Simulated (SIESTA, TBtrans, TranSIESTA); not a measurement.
# C chain with one bond drawn out by 1.4 Å: electron transport, part 4 of 4

Aim: the current through C chain with one bond drawn out by 1.4 Å as the bias grows, with the potential solved under bias. The current runs along the third cell vector; the first and last atoms are layers of the leads.

SIESTA 5.4.2, TranSIESTA 5.4.2 and TBtrans 5.4.2; PBEsol, numerical atomic orbitals (SZP), PseudoDojo norm-conserving files converted to PSML; Green functions with half-infinite leads (the session's first sound run).

So far, transmission at the Fermi level: step 4 (T(E) at 0 V) 0.0292; step 6 (bias -0.3 V) 0.0303; step 8 (bias -0.6 V) 0.0317.

## (11) Transmission and current under bias, bias -0.9 V

This step: PBEsol, numerical atomic orbitals (SZP), PseudoDojo norm-conserving files converted to PSML; open system by non-equilibrium Green functions (TBtrans 5.4.2).

Contents of TBT.fdf:

```
TS.Voltage -0.9 eV
%block TBT.k
  1 0 0 0.0
  0 1 0 0.0
  0 0 1 0.0
%endblock TBT.k
%block TBT.Contour.line
  from -2.0125 eV to 2.0125 eV
  delta 0.025 eV
  method mid-rule
%endblock TBT.Contour.line
TBT.T.Bulk true
TBT.DOS.Gf true
TBT.T.Eig 3
TBT.Elecs.Eta 0.0001 eV
TBT.DOS.A true
TBT.Current.Orb true
%include DEV.fdf
```

Launch:

```
> OMP_NUM_THREADS=1 mpirun -n 2 tbtrans TBT.fdf > main.tbt-0.9.out
```

Output:

```text
[set-up: chosen lines alone; mixer, timer, moment and ruler lines and repeats of a warning are left out throughout]
                           *  WELCOME TO TBtrans  *
reinit: Reading from file TBT.fdf
reinit: System Label: DEV
tbt: Number of transport k-points = 1
tbt: Electronic temperature (reference)             =  300.0000 K
tbt: Voltage                                        =   -0.9000 Volts
tbt:           >> Electrodes <<
tbt: >> Left
tbt:   Chemical shift                               =   -0.450000 eV
tbt:   Electronic temperature                       =  300.000000 K
[...]
tbt:   Electronic temperature                       =  300.000000 K
tbt:   Electrode self-energy imaginary Eta          =  0.1000E-03 eV
ts:              >> TBtrans contour <<
 Left principal cell is perfect!
 Right principal cell is perfect!
Region (4): [A]-device
  [ 7 -- 10 ]
  [ 1 -- 6 ]
  [ 7 -- 9 ]
  [ 11 -- 16 ]
  [ 8 -- 10 ]
Region (2): [TRI] device region
tbt: [memory] sum of electrode and sparse: 503.258 kB
tbt: Estimated file size of DEV.TBT.nc: 919.680 kB
[...]
Currents (ensure entire Fermi function window):
Left -> Right, V [V] / I [A]: -.900000     V / -.114792E-05 A
Left -> Right, V [V] / P [W]: -.900000     V / -.536990E-06 W
```

Wall time 2.2 s (2 MPI ranks of Arm Neoverse V1, shared host); peak memory 0.19 GiB.

One spin; bias -0.9 V. Transmission against energy, zero at the mean Fermi level:

energy (eV), transmission and a bar from the least value:
```
   -2.000     0.0123 
   -1.900     0.0134 #
   -1.800     0.0144 ##
   -1.700     0.0155 ###
   -1.600     0.0166 ####
   -1.500     0.0177 #####
   -1.400     0.0188 ######
   -1.300     0.0199 #######
   -1.200     0.0210 ########
   -1.100     0.0222 #########
   -1.000     0.0233 ##########
   -0.900     0.0243 ###########
   -0.800     0.0254 ############
   -0.700     0.0265 ############
   -0.600     0.0275 #############
   -0.500     0.0285 ##############
   -0.400     0.0294 ###############
   -0.300     0.0304 ################
   -0.200     0.0313 #################
   -0.100     0.0322 #################
    0.000     0.0330 ##################
    0.100     0.0338 ###################
    0.200     0.0346 ####################
    0.300     0.0354 ####################
    0.400     0.0362 #####################
    0.500     0.0369 ######################
    0.600     0.0376 ######################
    0.700     0.0383 #######################
    0.800     0.0389 #######################
    0.900     0.0396 ########################
    1.000     0.0402 #########################
    1.100     0.0409 #########################
    1.200     0.0415 ##########################
    1.300     0.0421 ##########################
    1.400     0.0427 ###########################
    1.500     0.0433 ###########################
    1.600     0.0439 ############################
    1.700     0.0445 ############################
    1.800     0.0451 #############################
    1.900     0.0457 #############################
    2.000     0.0463 ##############################
```

The current is -2.30 μA for both spins, so I/V is 0.0329 G0. TBtrans prints one spin, half of that.

## (12) Side by side

The runs compared:

| bias (V) | current (A, both spins) |
| --- | --- |
| -0.9 | -2.30e-6 |
| -0.6 | -1.47e-6 |
| -0.3 | -7.04e-7 |

The runs together. Transmission against energy, zero at the mean Fermi level:

| energy (eV) | -0.9 | -0.6 | -0.3 |
| --- | --- | --- | --- |
| -2.000 | 0.0123 | 0.0115 | 0.0106 |
| -1.900 | 0.0134 | 0.0125 | 0.0115 |
| -1.800 | 0.0144 | 0.0135 | 0.0125 |
| -1.700 | 0.0155 | 0.0146 | 0.0135 |
| -1.600 | 0.0166 | 0.0157 | 0.0146 |
| -1.500 | 0.0177 | 0.0167 | 0.0156 |
| -1.400 | 0.0188 | 0.0178 | 0.0167 |
| -1.300 | 0.0199 | 0.0189 | 0.0178 |
| -1.200 | 0.0210 | 0.0200 | 0.0189 |
| -1.100 | 0.0222 | 0.0211 | 0.0199 |
| -1.000 | 0.0233 | 0.0222 | 0.0210 |
| -0.900 | 0.0243 | 0.0232 | 0.0220 |
| -0.800 | 0.0254 | 0.0243 | 0.0231 |
| -0.700 | 0.0265 | 0.0253 | 0.0241 |
| -0.600 | 0.0275 | 0.0263 | 0.0250 |
| -0.500 | 0.0285 | 0.0273 | 0.0260 |
| -0.400 | 0.0294 | 0.0282 | 0.0269 |
| -0.300 | 0.0304 | 0.0291 | 0.0278 |
| -0.200 | 0.0313 | 0.0300 | 0.0287 |
| -0.100 | 0.0322 | 0.0309 | 0.0295 |
| 0.000 | 0.0330 | 0.0317 | 0.0303 |
| 0.100 | 0.0338 | 0.0325 | 0.0311 |
| 0.200 | 0.0346 | 0.0333 | 0.0318 |
| 0.300 | 0.0354 | 0.0340 | 0.0326 |
| 0.400 | 0.0362 | 0.0347 | 0.0332 |
| 0.500 | 0.0369 | 0.0354 | 0.0339 |
| 0.600 | 0.0376 | 0.0361 | 0.0346 |
| 0.700 | 0.0383 | 0.0368 | 0.0352 |
| 0.800 | 0.0389 | 0.0374 | 0.0358 |
| 0.900 | 0.0396 | 0.0380 | 0.0364 |
| 1.000 | 0.0402 | 0.0386 | 0.0370 |
| 1.100 | 0.0409 | 0.0392 | 0.0376 |
| 1.200 | 0.0415 | 0.0398 | 0.0381 |
| 1.300 | 0.0421 | 0.0404 | 0.0387 |
| 1.400 | 0.0427 | 0.0410 | 0.0393 |
| 1.500 | 0.0433 | 0.0416 | 0.0398 |
| 1.600 | 0.0439 | 0.0422 | 0.0404 |
| 1.700 | 0.0445 | 0.0427 | 0.0409 |
| 1.800 | 0.0451 | 0.0433 | 0.0415 |
| 1.900 | 0.0457 | 0.0439 | 0.0421 |
| 2.000 | 0.0463 | 0.0445 | 0.0426 |

## (13) The I-V curve

This step: PBEsol, numerical atomic orbitals (SZP), PseudoDojo norm-conserving files converted to PSML; open system by non-equilibrium Green functions (SIESTA post-processed).

The currents of all voltages are gathered, beside the estimate that a fixed zero-bias T(E) would give.

The current through one cell, both spins by bias:

| bias (V) | self-consistent (μA) | from the zero-bias transmission (μA) |
| --- | --- | --- |
| 0.000 | 0 | 0 |
| -0.300 | -0.704 | -0.678 |
| -0.600 | -1.47 | -1.35 |
| -0.900 | -2.30 | -2.03 |

## (14) Outcome

```
conductance, first run       : 0.0292 G₀
current at -0.9 V, first run : -2.30 μA
```

What this shows: The junction conducts 0.0292 G0 at zero bias and carries -2.30 μA at -0.9 V. The junction passes 1.5 % of what the lead's channels allow, which is tunnelling. At -0.9 V the self-consistent current is 1.1 times what the zero-bias transmission gives. The geometry stands as built, unrelaxed. The leads are evenly spaced chains of single atoms, an idealisation: real ones can dimerise or buckle, and some carry moments.

[Logs are printed without paths, hosts, clocks, repeated set-up lines and the standing remarks that a program may print on its own settings, such as how far it seeks lower states.]

[Hosts, paths, dates, database ids (printed as entryN), source tags and the programs' standing remarks are cut or masked in the printed files.]

[The hand estimate by Mott's formula is printed only where it lies within 25 % of the full integral.]
